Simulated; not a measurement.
**CdH2 (model cell, started as fluorite): phonon inputs changed**

Wanted: the effect of changed and faulty phonon settings on CdH2 (model cell, started as fluorite).

Method: DFT PBEsol, scalar-relativistic, plane waves, PAW.

Most raw output is cut from this account.

The structure was built from a prototype and need not be the compound's stable phase.

**1. Set-up**

It takes space group Fm-3m (No. 225, cubic). The conventional cell has a = 5.015 Å, b = 5.015 Å, c = 5.015 Å, α = 90.00°, β = 90.00°, γ = 90.00°. Nearest to Cd lie 8 H at 2.17 Å. H has 4 Cd at 2.17 Å nearest. Farther neighbours are not listed.

**2. Modes at Γ**

The cell comes from relaxations at this level that are not shown. The zone centre comes first: it holds the modes that light can see, as far as symmetry allows. No field response is asked, since the mesh shows no gap.

File input.yaml:

```yaml
crystal:
  lattice:
    - [0.0, 2.5074531997, 2.5074531997]
    - [2.5074531997, 0.0, 2.5074531997]
    - [2.5074531997, 2.5074531997, 0.0]
  atoms:
    - { symbol: Cd, position: [0.0, 0.0, 0.0] }
    - { symbol: H, position: [0.25, 0.25, 0.25] }
    - { symbol: H, position: [0.75, 0.75, 0.75] }
kpoints:
  mp_grid: { grid: [16, 16, 16] }
hamiltonian:
  xc: pbesol
scf:
  occupations: { method: methfessel_paxton, width: 0.2 }
output:
  eigenvalues: true
phonons:
  method: dfpt
```

On the command line:

```sh
$ dft run input.yaml --threads 4 --pin off --max-ram 7168MiB --backend cpu --events-out ev --progress --plain --runs-dir out
```

Run time: 12 s. Hardware: 4 threads of Arm Neoverse V1, shared host; peak memory 0.67 GiB.

Numbers from this step:

* volume per atom: 10.51 Å³
* gap on the k-mesh: 0 eV
* sum-rule residual before enforcement: 1.66e-5 eV/Å²
* point group: m-3m
* highest optical mode at the zone centre (no LO-TO term): 664.2 cm⁻¹
* lowest optical zone-centre mode: -219.6 cm⁻¹

Patterns of degenerate modes are one choice out of their space. The modes at Γ (shares of kinetic energy by element, %) (negative means imaginary):

```csv
mode,frequency (cm⁻¹),symmetry,Cd %,H %
1,-219.6,T1u,2,98
2,-219.6,T1u,2,98
3,-219.6,T1u,2,98
4,0.0,acoustic,98,2
5,0.0,acoustic,98,2
6,0.0,acoustic,98,2
7,664.2,T2g,0,100
8,664.2,T2g,0,100
9,664.2,T2g,0,100
```

Displacements in mode 1 (-219.6 cm⁻¹), the largest set to 1:
```
Cd1  0.00  0.00 -0.02
H2   0.00  0.01  1.00
H3   0.00  0.01  1.00
```

Displacements in mode 7 (664.2 cm⁻¹), the largest set to 1:
```
Cd1  0.00  0.00  0.00
H2   0.00 -0.30 -1.00
H3   0.00  0.30  1.00
```

Before it was imposed, the acoustic sum rule was missed by 1.7e-5 eV/Å². Small misses are needed for a sound result but don't prove that mesh and cutoff are converged. The lowest optical mode is imaginary, 219.6i cm⁻¹, so the energy falls along it.

**3. The dispersion**

Stability and thermal properties need the whole zone. Linear response on a 4×4×4 q mesh gives force constants as far as a supercell of that size would.

input.yaml, as its differences from that of step 2:

```diff
@@ -19 +19,8 @@
   method: dfpt
+  qmesh: [4, 4, 4]
+  temperatures: { t_max: 1000, t_step: 50 }
+  qpath:
+    path:
+      - [[0.0, 0.0, 0.0], [0.5, 0.0, 0.5], [0.625, 0.25, 0.625]]
+      - [[0.375, 0.375, 0.75], [0.0, 0.0, 0.0], [0.5, 0.5, 0.5], [0.5, 0.25, 0.75], [0.5, 0.0, 0.5]]
+    npoints: 10
```

The job ended after 6.3 min (4 threads; peak memory 4 GiB; 24 min of CPU time).

Numbers from this step:

```yaml
sum_rule_residual_before_enforcement: 1.62e-5 eV/Å²
lowest_frequency_on_the_path: -1767 cm⁻¹
highest_frequency_on_the_path_or_at_a_solved_wavevector: 976.8 cm⁻¹
lowest_mode_on_the_q_mesh_acoustic_modes_at_gamma_apart: -1767 cm⁻¹
```

Frequencies (cm⁻¹) solved at each irreducible wavevector; negative means imaginary. Frequencies by wavevector, by row:

```csv
q in reciprocal lattice units,star,mode 1,mode 2,mode 3,mode 4,mode 5,mode 6,mode 7,mode 8,mode 9
0 0 0,1,-219.6,-219.6,-219.6,0,0,0,664.2,664.2,664.2
0 0 0.25,8,-420.6,-42.2,-42.2,82.2,82.2,84.6,592.5,592.5,625
0 0 -0.5,4,4.2,4.2,78.7,360.8,566.7,566.7,626.4,661.7,661.7
0 0.25 0.25,6,-692.9,-692.9,-289.8,21,21,87.9,754.5,788.3,788.3
0 0.25 -0.5,24,-957,-587.5,-542.9,24.4,57.1,109.8,808.2,841.8,904.1
0 0.25 -0.25,12,-987.6,-7.2,57.2,92.7,291.3,436.8,620.7,700.6,870.5
0 -0.5 -0.5,3,-1767,-1136,-1136,32.3,32.3,120.6,912.2,912.2,970.6
0.25 -0.5 -0.25,6,-1246,-1232,32.9,86.7,86.7,582.7,582.7,903.6,942.4
```

Symmetry leaves 8 wavevectors to solve. The lowest mode among them, the acoustic zeros apart, lies at q = (0, -0.5, -0.5) and is imaginary, 1767.4i cm⁻¹, so the energy falls along it.

**4. Test: finite displacements in the unit cell alone**

The change under test: finite displacements in the unit cell alone. Against the base run the input also has a cap on SCF iterations.

input.yaml, the sections that differ from step 3:

```yaml
scf:
  occupations: { method: methfessel_paxton, width: 0.2 }
  max_iter: 80
phonons:
  method: fd
# crystal, kpoints, hamiltonian, output: as in step 3
```

Wall time 0.03 s (4 threads); peak memory 0.03 GiB.

The input was rejected at the start.

The program's message: “Error: invalid value for `phonons.supercell`: required by the finite-displacement method on a deck with neither qmesh nor qpoints — the diagonal repeat sets the real-space truncation of the force cons …”

The fault put into the input: finite displacements without a supercell.

**5. Test: SCF threshold 1e-07 eV**

The change under test: SCF threshold 1e-07 eV. Left out, the threshold of a response run is 1e-10 eV or tighter, since second derivatives need a tighter ground state than energies do; the typed value is looser. Against the base run the input also has a 2×2×2 q mesh.

input.yaml, the sections that differ from step 4:

```yaml
scf:
  occupations: { method: methfessel_paxton, width: 0.2 }
  convergence: { dr2_threshold: 1.0e-07 }
phonons:
  method: dfpt
  qmesh: [2, 2, 2]
  temperatures: { t_max: 1000, t_step: 50 }
  qpath:
    path:
      - [[0.0, 0.0, 0.0], [0.5, 0.0, 0.5], [0.625, 0.25, 0.625]]
      - [[0.375, 0.375, 0.75], [0.0, 0.0, 0.0], [0.5, 0.5, 0.5], [0.5, 0.25, 0.75], [0.5, 0.0, 0.5]]
    npoints: 10
# crystal, kpoints, hamiltonian, output: as in step 4
```

Wall time 58 s (4 threads); peak memory 1.4 GiB.

Numbers from this step:

| Quantity | Value |
| --- | --- |
| sum-rule residual before enforcement | 1.04e-4 eV/Å² |
| highest frequency on the path or at a solved wavevector | 1119 cm⁻¹ |

Frequencies (cm⁻¹) solved at each irreducible wavevector; negative means imaginary. Frequencies by wavevector, by row:

```csv
q in reciprocal lattice units,star,mode 1,mode 2,mode 3,mode 4,mode 5,mode 6,mode 7,mode 8,mode 9
0 0 0,1,-219.6,-219.6,-219.6,0,0,0,664.2,664.2,664.2
0 0 -0.5,4,4.2,4.2,78.7,360.8,566.7,566.7,626.4,661.7,661.7
0 -0.5 -0.5,3,-1767,-1136,-1136,32.3,32.3,120.6,912.2,912.2,970.6
```

Patterns of degenerate modes are one choice out of their space. The modes at Γ (shares of kinetic energy by element, %) (negative means imaginary):

```csv
mode,frequency (cm⁻¹),symmetry,Cd %,H %
1,-219.6,T1u,2,98
2,-219.6,T1u,2,98
3,-219.6,T1u,2,98
4,0.0,acoustic,98,2
5,0.0,acoustic,98,2
6,0.0,acoustic,98,2
7,664.2,T2g,0,100
8,664.2,T2g,0,100
9,664.2,T2g,0,100
```

With SCF threshold 1e-07 eV the modes at Γ move by less than 0.1 cm⁻¹.

**6. Test: a typed displacement of 0.03 Å**

The change under test: a typed displacement of 0.03 Å. A short step drowns in force noise and a long one picks up anharmonic terms. Against the base run the input also has finite displacements, to which this key belongs, in place of linear response, in a 2×2×2 supercell.

input.yaml, as its differences from that of step 5:

```diff
@@ -15,3 +15,2 @@
   occupations: { method: methfessel_paxton, width: 0.2 }
-  convergence: { dr2_threshold: 1.0e-07 }
 output:
@@ -19,4 +18,4 @@
 phonons:
-  method: dfpt
-  qmesh: [2, 2, 2]
+  method: fd
+  supercell: [2, 2, 2]
   temperatures: { t_max: 1000, t_step: 50 }
@@ -27 +26,2 @@
     npoints: 10
+  amplitude: 0.03
```

The job ended after 95 s (4 threads; peak memory 2.1 GiB; 6.2 min of CPU time).

Numbers from this step:

```yaml
atoms_in_the_supercell: 24
sum_rule_residual_before_enforcement: 0.001414 eV/Å²
lowest_frequency_on_the_path: -1765 cm⁻¹
highest_optical_mode_at_the_zone_centre_no_lo_to_term: 664.0 cm⁻¹
lowest_optical_zone_centre_mode: -219.5 cm⁻¹
```

Patterns of degenerate modes are one choice out of their space. The modes at Γ (shares of kinetic energy by element, %) (negative means imaginary):

```csv
mode,frequency (cm⁻¹),symmetry,Cd %,H %
1,-219.5,T1u,2,98
2,-219.5,T1u,2,98
3,-219.5,T1u,2,98
4,0.0,acoustic,98,2
5,0.0,acoustic,98,2
6,0.0,acoustic,98,2
7,664.0,T2g,0,100
8,664.0,T2g,0,100
9,664.0,T2g,0,100
```

With finite displacements and a typed displacement of 0.03 Å in place of linear response, the modes at Γ move by up to 0.2 cm⁻¹.

**7. What came out**

```yaml
highest_optical_mode_at_the_zone_centre_no_lo_to_term_base: 664 cm⁻¹
lowest_optical_zone_centre_mode_base: -220 cm⁻¹
highest_optical_mode_at_the_zone_centre_no_lo_to_term_scf_threshold_1e_07_ev: 664 cm⁻¹
lowest_optical_zone_centre_mode_scf_threshold_1e_07_ev: -220 cm⁻¹
highest_optical_mode_at_the_zone_centre_no_lo_to_term_a_typed_displacement_of_0p03_a: 664 cm⁻¹
lowest_optical_zone_centre_mode_a_typed_displacement_of_0p03_a: -219 cm⁻¹
```

What this shows: With finite displacements in the unit cell alone the run was refused at the start: finite displacements without a supercell. With SCF threshold 1e-07 eV the modes at Γ move by less than 0.1 cm⁻¹. With finite displacements and a typed displacement of 0.03 Å in place of linear response, the modes at Γ move by up to 0.2 cm⁻¹. The base run itself has imaginary modes: it ran to its end, but the structure is not a minimum. With no gap, or one that is small against the smearing, the frequencies hang on the k mesh and the smearing, most of all near Kohn anomalies. The starting cell was built on a prototype and not taken from a measurement, so the phase need not exist. These are harmonic frequencies at zero temperature: anharmonic shifts, linewidths and thermal expansion are left out.

[Logs are printed without paths, hosts, clocks, repeated set-up lines and the standing remarks that a program may print on its own settings, such as how far it seeks lower states.]

[Hosts, paths, dates, database ids (printed as entryN), source tags and the programs' standing remarks are cut or masked in the printed files.]
